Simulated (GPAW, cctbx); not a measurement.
# By hand: from a DFT structure factor to an extinction distance in ZnGeP2

ZnGeP2, I-42d (no. 122), a = 5.5105 Å, b = 5.5105 Å, c = 10.8526 Å, α = 90.00°, β = 90.00°, γ = 90.00°.

```
atom  mult.       x    y    z
 Ge1      4     1/2    0  1/4
 Zn1      4       0  1/2  1/4
  P1      8  0.7467  1/4  1/8
```

The structure was built from the chalcopyrite structure type, with a starting volume within about 10 % of a database entry's, and then relaxed; it need not be the stable form.

A DFT run (GPAW, PBE, 450 eV, 4×4×4 k-points, Fermi–Dirac width 0.05 eV) gives the static X-ray structure factor of 200 as 117.368 e for the conventional cell; superposed free atoms give 118.358 e. **Problem.** Find the Fourier component V of the crystal potential and the two-beam extinction distance at 300 kV in both cases.

**1. Geometry**

The cell volume is Ω = 329.54 Å³ and d(200) = 2.7553 Å, so g = 1/d = 0.3629 Å⁻¹.

**2. The nuclei**

Electrons feel nuclei as well as electrons, so the nuclear charges are summed with the same phases.

Phase sums Σ exp(2πi h·x), turned so that the total is real and positive: Ge +4.000, Zn +4.000, P -7.997. Then F_Z = 32 × (+4.000) + 30 × (+4.000) + 15 × (-7.997) = 128.05 e. The electron term has the same sign for this reflection.

**3. Mott–Bethe**

Poisson's equation, term by term, gives V = (e/4πε₀)(F_Z − F)/(πΩg²), with e/4πε₀ = 14.3996 V Å.

The prefactor is 14.3996 × 2.7553²/(π × 329.54) = 0.10559 V per electron. Free atoms: (128.05 − 118.358) × 0.10559 = 1.024 V. Crystal: (128.05 − 117.368) × 0.10559 = 1.128 V. F changes by -0.84 % and V by +10.2 %: the same 0.99 e is measured against F_Z − F = 9.7 e in place of F = 118.4 e.

**4. Extinction distance**

In the two-beam case ξ = 1/(λU) with U = 2γm₀eV/h², that is ξ = 150.41 V Å²/(γλV).

At 300 kV, λ = 0.01969 Å and γ = 1.5871. Free atoms: ξ = 4703 Å. Crystal: ξ = 4267 Å. The thickness fringes go as sin²(πt/ξ), so the two patterns slip by a quarter of a period when t|1/ξ₁ − 1/ξ₀| = 1/4, at t ≈ 1151 nm, thicker than usual samples. Thermal motion, absorption and many-beam coupling, left out here, change a real pattern.

**5. Answer**

V(200) is 1.13 V against 1.02 V, and ξ is 4267 against 4703 Å. Limits: static atoms, two beams.

Wall times of the underlying runs (ZnGeP2), on shared hosts:

| program | run | level | atoms | k-mesh | cutoff | hardware | wall time |
| --- | --- | --- | --- | --- | --- | --- | --- |
| GPAW | relaxation | PBE | 8 | 3×3×3 | 570 eV | 4 MPI ranks of AMD EPYC 7B13 (Zen 3) | 61 s |
| GPAW | SCF and density | PBE | 8 | 4×4×4 | 450 eV | 4 MPI ranks of AMD EPYC 7B13 (Zen 3) | 22 s |
| cctbx | structure factors | – | – | – | – | 1 thread of AMD EPYC 7B13 (Zen 3) | 0.42 s |

Each time is that of one step. Some steps read the files of earlier runs, which need not all be listed here.

[Outputs are excerpts: Python notices, other lines and further rows are left out; steps that failed or that the build refused (PBEsol, TPSS) are not shown.]

[Logs are printed without paths, hosts, clocks, repeated set-up lines and the standing remarks that a program may print on its own settings, such as how far it seeks lower states.]
